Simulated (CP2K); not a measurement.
# Inner-shell spectrum of formyl cation

Where do the core excitations of formyl cation lie (C K and O K edges), and which settings decide that?

Method: linear-response TDDFT with core-valence separation, all-electron GAPW, in CP2K 2026.2.

This is a report of a sequence of runs, with most program output left out.

## Step 1: The starting structure

Bond lengths: C1–O2 1.128 Å, C1–H3 1.058 Å. Angles: O2–C1–H3 180.0°.

## Step 2: Relaxing the start structure

The start structure is a rough guess, built from the bonding pattern.

The input, run.inp:

```
&GLOBAL
  PROJECT mol
  RUN_TYPE GEO_OPT
  PRINT_LEVEL LOW
  PREFERRED_DIAG_LIBRARY SCALAPACK
&END GLOBAL
&MOTION
  &GEO_OPT
    OPTIMIZER BFGS
    MAX_ITER 60
    MAX_FORCE 6.0E-4
    MAX_DR 6.0E-3
    RMS_DR 3.0E-3
  &END GEO_OPT
&END MOTION
&FORCE_EVAL
  &DFT
    BASIS_SET_FILE_NAME BASIS_MOLOPT_UZH
    POTENTIAL_FILE_NAME POTENTIAL_UZH
    CHARGE 1
    &MGRID
      CUTOFF 320
      REL_CUTOFF 40
    &END MGRID
    &POISSON
      PERIODIC NONE
      PSOLVER WAVELET
    &END POISSON
    &SCF
      EPS_SCF 1.0E-6
      MAX_SCF 60
    &END SCF
    &XC
      &XC_FUNCTIONAL PBE
      &END XC_FUNCTIONAL
    &END XC
  &END DFT
  &SUBSYS
    &CELL
      ABC 10 10 10
      PERIODIC NONE
    &END CELL
    &TOPOLOGY
      &CENTER_COORDINATES
      &END CENTER_COORDINATES
    &END TOPOLOGY
    &COORD
      C    -0.023200    0.000500    0.000000
      O     1.104700   -0.022000    0.000000
      H    -1.081400    0.021500    0.000000
    &END COORD
    &KIND C
      BASIS_SET TZV2P-MOLOPT-PBE-GTH-q4
      POTENTIAL GTH-PBE-q4
    &END KIND
    &KIND O
      BASIS_SET TZV2P-MOLOPT-PBE-GTH-q6
      POTENTIAL GTH-PBE-q6
    &END KIND
    &KIND H
      BASIS_SET TZV2P-MOLOPT-PBE-GTH-q1
      POTENTIAL GTH-PBE-q1
    &END KIND
  &END SUBSYS
&END FORCE_EVAL
```

Launch:

```console
$ OMP_NUM_THREADS=2 cp2k.psmp -i run.inp -o run.out
```

Elapsed: 40 s, on 2 threads of Arm Neoverse V1, shared host; peak memory 0.62 GiB.

The optimisation converged. Bond lengths (Å): C1–O2 1.117, C–H 1.103.

## Step 3: C K edge, PBEh(45%), aug-cc-pVTZ

One atom of each bonding pattern is excited: C1 (bonded to O and H).

The input, run.inp:

```
&GLOBAL
  PROJECT mol
  RUN_TYPE ENERGY
  PRINT_LEVEL LOW
  PREFERRED_DIAG_LIBRARY SCALAPACK
&END GLOBAL
&FORCE_EVAL
  &DFT
    BASIS_SET_FILE_NAME EMSL_BASIS_SETS
    POTENTIAL_FILE_NAME POTENTIAL
    AUTO_BASIS RI_XAS MEDIUM
    CHARGE 1
    &MGRID
      CUTOFF 300
      REL_CUTOFF 50
      NGRIDS 5
    &END MGRID
    &QS
      METHOD GAPW
    &END QS
    &POISSON
      PERIODIC NONE
      PSOLVER WAVELET
    &END POISSON
    &SCF
      SCF_GUESS ATOMIC
      EPS_SCF 1.0E-07
      MAX_SCF 60
    &END SCF
    &XC
      &XC_FUNCTIONAL
        &HYB_GGA_XC_PBEH
          _BETA 0.45
        &END HYB_GGA_XC_PBEH
      &END XC_FUNCTIONAL
      &HF
        FRACTION 0.45
        &MEMORY
          MAX_MEMORY 3600
        &END MEMORY
      &END HF
    &END XC
    &XAS_TDP
      &DONOR_STATES
        DEFINE_EXCITED BY_INDEX
        ATOM_LIST 1
        STATE_TYPES 1s
        N_SEARCH 2
        LOCALIZE
      &END DONOR_STATES
      TAMM_DANCOFF T
      N_EXCITED 30
      GRID C 150 200
      &KERNEL
        RI_REGION 3
        &XC_FUNCTIONAL
          &HYB_GGA_XC_PBEH
            _BETA 0.45
          &END HYB_GGA_XC_PBEH
        &END XC_FUNCTIONAL
        &EXACT_EXCHANGE
          FRACTION 0.45
        &END EXACT_EXCHANGE
      &END KERNEL
    &END XAS_TDP
    &LOCALIZE
    &END LOCALIZE
  &END DFT
  &SUBSYS
    &CELL
      ABC 11 11 11
      PERIODIC NONE
    &END CELL
    &TOPOLOGY
      &CENTER_COORDINATES
      &END CENTER_COORDINATES
    &END TOPOLOGY
    &COORD
      C    -0.004655   -0.000360   -0.000000
      O     1.112631   -0.008701   -0.000000
      H    -1.107976    0.009061    0.000000
    &END COORD
    &KIND C
      BASIS_SET aug-cc-pVTZ
      POTENTIAL ALL
    &END KIND
    &KIND O
      BASIS_SET aug-cc-pVTZ
      POTENTIAL ALL
    &END KIND
    &KIND H
      BASIS_SET aug-cc-pVTZ
      POTENTIAL ALL
    &END KIND
  &END SUBSYS
&END FORCE_EVAL
```

Wall time 37 s (2 threads); peak memory 1.3 GiB.

115 basis functions. The leading line of an atom is its first one with 35 % of the strongest within 2.5 eV of its lowest line over the strength cut. The first lines with a strength over 0.0015, states within 0.01 eV together:

```tsv
atom	energy (eV)	states	strength, one atom
C1 (bonded to O and H)	282.84	2	0.1600
	288.73	1	0.0063
	292.32	1	0.0078
	294.08	2	0.0295
	296.89	2	0.0026
	297.58	1	0.0058
	298.56	2	0.0152
```

On this uncorrected scale the thresholds (GW2X ionisation energy less its shift, from the run below) lie at C1 299.9 eV; lines above them are discretised continuum.

Broadened with Gaussians of full width 0.5 eV, alike atoms added (oscillator strength per eV; rows of zeros left out):

```tsv
E (eV)	sum
282.25	0.007
282.50	0.085
282.75	0.274
283.00	0.225
283.25	0.047
283.50	0.002
288.25	0.001
288.50	0.006
288.75	0.012
289.00	0.005
289.25	0.001
292.00	0.005
292.25	0.014
292.50	0.010
292.75	0.002
293.50	0.001
293.75	0.016
294.00	0.051
294.25	0.040
294.50	0.008
296.50	0.002
296.75	0.007
```

## Step 4: GW2X correction, C K edge

Changed: GW2X switched on. The orbitals of the earlier run with this functional and basis are copied in, so most of the SCF is skipped.

run.inp, as its differences from that of step 3:

```diff
@@ -25,3 +25,3 @@
     &SCF
-      SCF_GUESS ATOMIC
+      SCF_GUESS RESTART
       EPS_SCF 1.0E-07
@@ -64,2 +64,4 @@
       &END KERNEL
+      &GW2X
+      &END GW2X
     &END XAS_TDP
```

The job ended after 13 s (2 threads; peak memory 1.3 GiB).

The closing ENERGY line (-113.003 Ha) differs from the SCF total energy (-113.460 Ha); it is printed after the GW2X step and isn't used here.

Against PBEh(45%) in aug-cc-pVTZ, the leading line moves by +7.25 eV, to 290.09 eV.

```tsv
atom	GW2X shift (eV)	core ionisation energy (eV)	leading line (eV)	term value (eV)
C1	7.25	307.19	290.09	17.10
```

## Step 5: O K edge, PBEh(45%), aug-cc-pVTZ

One atom of each bonding pattern is excited: O2 (bonded to C).

run.inp, as its differences from that of step 4:

```diff
@@ -45,3 +45,3 @@
         DEFINE_EXCITED BY_INDEX
-        ATOM_LIST 1
+        ATOM_LIST 2
         STATE_TYPES 1s
@@ -52,3 +52,3 @@
       N_EXCITED 30
-      GRID C 150 200
+      GRID O 150 200
       &KERNEL
@@ -64,4 +64,2 @@
       &END KERNEL
-      &GW2X
-      &END GW2X
     &END XAS_TDP
```

It took 12 s on 2 threads; peak memory 1.2 GiB.

115 basis functions. The leading line of an atom is its first one with 35 % of the strongest within 2.5 eV of its lowest line over the strength cut. The first lines with a strength over 0.0015, states within 0.01 eV together:

```tsv
atom	energy (eV)	states	strength, one atom
O2 (bonded to C)	529.14	2	0.0968
	535.61	1	0.0141
	540.25	2	0.0020
	540.79	1	0.0081
	542.31	2	0.0143
	546.24	1	0.0146
	547.47	2	0.0070
```

On this uncorrected scale the thresholds (GW2X ionisation energy less its shift, from the run below) lie at O2 545.6 eV; lines above them are discretised continuum.

Broadened with Gaussians of full width 0.5 eV, alike atoms added (oscillator strength per eV; rows of zeros left out):

```tsv
E (eV)	sum
528.50	0.002
528.75	0.035
529.00	0.147
529.25	0.158
529.50	0.043
529.75	0.003
535.25	0.006
535.50	0.023
535.75	0.021
536.00	0.005
538.50	0.002
538.75	0.002
540.00	0.002
540.25	0.004
540.50	0.008
540.75	0.015
541.00	0.009
541.25	0.001
541.75	0.001
542.00	0.009
542.25	0.026
542.50	0.019
542.75	0.004
543.00	0.001
```

## Step 6: GW2X correction, O K edge

Changed: GW2X switched on. The orbitals of the earlier run with this functional and basis are copied in, so most of the SCF is skipped.

run.inp, as its differences from that of step 5:

```diff
@@ -64,2 +64,4 @@
       &END KERNEL
+      &GW2X
+      &END GW2X
     &END XAS_TDP
```

The job ended after 13 s (2 threads; peak memory 1.2 GiB).

The closing ENERGY line (-113.003 Ha) differs from the SCF total energy (-113.460 Ha); it is printed after the GW2X step and isn't used here.

Against PBEh(45%) in aug-cc-pVTZ, the leading line moves by +3.93 eV, to 533.07 eV.

```tsv
atom	GW2X shift (eV)	core ionisation energy (eV)	leading line (eV)	term value (eV)
O2	3.93	549.50	533.07	16.43
```

## Step 7: Another functional, C K edge

Changed: functional from PBEh(45%) to PBE.

run.inp, as its differences from that of step 3:

```diff
@@ -31,12 +31,5 @@
       &XC_FUNCTIONAL
-        &HYB_GGA_XC_PBEH
-          _BETA 0.45
-        &END HYB_GGA_XC_PBEH
+        &PBE
+        &END PBE
       &END XC_FUNCTIONAL
-      &HF
-        FRACTION 0.45
-        &MEMORY
-          MAX_MEMORY 3600
-        &END MEMORY
-      &END HF
     &END XC
@@ -56,9 +49,5 @@
         &XC_FUNCTIONAL
-          &HYB_GGA_XC_PBEH
-            _BETA 0.45
-          &END HYB_GGA_XC_PBEH
+          &PBE
+          &END PBE
         &END XC_FUNCTIONAL
-        &EXACT_EXCHANGE
-          FRACTION 0.45
-        &END EXACT_EXCHANGE
       &END KERNEL
```

Run time: 22 s. Hardware: 2 threads; peak memory 0.92 GiB; 35 s of CPU time.

Against PBEh(45%) in aug-cc-pVTZ, the leading line moves by -10.93 eV, to 271.91 eV; the strength of C1's goes from 0.1600 to 0.1049. The next line of C1 over the strength cut lies 3.66 eV higher, against 5.89.

## Step 8: Another functional, O K edge

Changed: functional from PBEh(45%) to PBEh(60%).

run.inp, as its differences from that of step 5:

```diff
@@ -25,3 +25,3 @@
     &SCF
-      SCF_GUESS RESTART
+      SCF_GUESS ATOMIC
       EPS_SCF 1.0E-07
@@ -32,3 +32,3 @@
         &HYB_GGA_XC_PBEH
-          _BETA 0.45
+          _BETA 0.60
         &END HYB_GGA_XC_PBEH
@@ -36,3 +36,3 @@
       &HF
-        FRACTION 0.45
+        FRACTION 0.6
         &MEMORY
@@ -57,3 +57,3 @@
           &HYB_GGA_XC_PBEH
-            _BETA 0.45
+            _BETA 0.60
           &END HYB_GGA_XC_PBEH
@@ -61,3 +61,3 @@
         &EXACT_EXCHANGE
-          FRACTION 0.45
+          FRACTION 0.6
         &END EXACT_EXCHANGE
```

It took 31 s on 2 threads; peak memory 1.3 GiB; 52 s of CPU time.

Against PBEh(45%) in aug-cc-pVTZ, the leading line moves by +5.59 eV, to 534.73 eV; the strength of O2's goes from 0.0968 to 0.1073. The next line of O2 over the strength cut lies 7.31 eV higher, against 6.47.

## Step 9: Another functional, O K edge

Changed: functional from PBEh(45%) to PBE0.

run.inp, as its differences from that of step 5:

```diff
@@ -25,3 +25,3 @@
     &SCF
-      SCF_GUESS RESTART
+      SCF_GUESS ATOMIC
       EPS_SCF 1.0E-07
@@ -32,3 +32,2 @@
         &HYB_GGA_XC_PBEH
-          _BETA 0.45
         &END HYB_GGA_XC_PBEH
@@ -36,3 +35,3 @@
       &HF
-        FRACTION 0.45
+        FRACTION 0.25
         &MEMORY
@@ -57,3 +56,2 @@
           &HYB_GGA_XC_PBEH
-            _BETA 0.45
           &END HYB_GGA_XC_PBEH
@@ -61,3 +59,3 @@
         &EXACT_EXCHANGE
-          FRACTION 0.45
+          FRACTION 0.25
         &END EXACT_EXCHANGE
```

It took 30 s on 2 threads; peak memory 1.3 GiB.

Against PBEh(45%) in aug-cc-pVTZ, the leading line moves by -7.55 eV, to 521.59 eV; the strength of O2's goes from 0.0968 to 0.0834. The next line of O2 over the strength cut lies 5.24 eV higher, against 6.47.

## Step 10: Another basis, C K edge

Changed: basis from aug-cc-pVTZ to aug-pc-1.

run.inp, as its differences from that of step 3:

```diff
@@ -83,3 +83,3 @@
     &KIND C
-      BASIS_SET aug-cc-pVTZ
+      BASIS_SET aug-pc-1
       POTENTIAL ALL
@@ -87,3 +87,3 @@
     &KIND O
-      BASIS_SET aug-cc-pVTZ
+      BASIS_SET aug-pc-1
       POTENTIAL ALL
@@ -91,3 +91,3 @@
     &KIND H
-      BASIS_SET aug-cc-pVTZ
+      BASIS_SET aug-pc-1
       POTENTIAL ALL
```

Wall time 21 s (2 threads); peak memory 1 GiB.

Against PBEh(45%) in aug-cc-pVTZ, the leading line moves by +0.23 eV, to 283.07 eV.

```tsv
atom	energy (eV)	states	strength, one atom
C1 (bonded to O and H)	283.07	2	0.1652
	288.99	1	0.0060
	292.50	1	0.0078
	294.26	2	0.0294
```

## Step 11: The C K edge level by level

```tsv
level	exact exchange (%)	C1 (eV)
PBE	0	271.91
PBEh(45%)	45	282.84
PBEh(45%) + GW2X	45	290.09
```

Leading lines.

## Step 12: The O K edge level by level

```tsv
level	exact exchange (%)	O2 (eV)
PBE0	25	521.59
PBEh(45%)	45	529.14
PBEh(60%)	60	534.73
PBEh(45%) + GW2X	45	533.07
```

Leading lines.

## Step 13: Outcome

| Item | Value |
| --- | --- |
| C 1s ionisation energy, PBEh(45%) + GW2X | C1 307.19 eV |
| O 1s ionisation energy, PBEh(45%) + GW2X | O2 549.50 eV |
| C K edge, leading lines, PBEh(45%) + GW2X | C1 290.09 eV |
| O K edge, leading lines, PBEh(45%) + GW2X | O2 533.07 eV |

At the C K edge the leading line of C1 moves from 271.9 eV (PBE) to 282.8 eV (PBEh(45%)); with GW2X it lies at 290.1 eV (PBEh(45%)). At the O K edge the leading line of O2 moves from 521.6 eV (PBE0) to 534.7 eV (PBEh(60%)); with GW2X it lies at 533.1 eV (PBEh(45%)). Lines are vertical, at one geometry, with no vibrational structure. GW2X ionisation energies and lines can be off by 1 to 2 eV either way, and a good line position may hide errors that cancel. These values hold no scalar relativity, about 0.1 eV for C 1s. Rydberg lines, and the discretised continuum above threshold, depend on the basis and the box. The ion (charge +1) is isolated, with no counter-ion or solvent.

[Logs are printed without paths, hosts, clocks, repeated set-up lines and the standing remarks that a program may print on its own settings, such as how far it seeks lower states.]

[Hosts, paths, dates, database ids (printed as entryN), source tags and the programs' standing remarks are cut or masked in the printed files.]
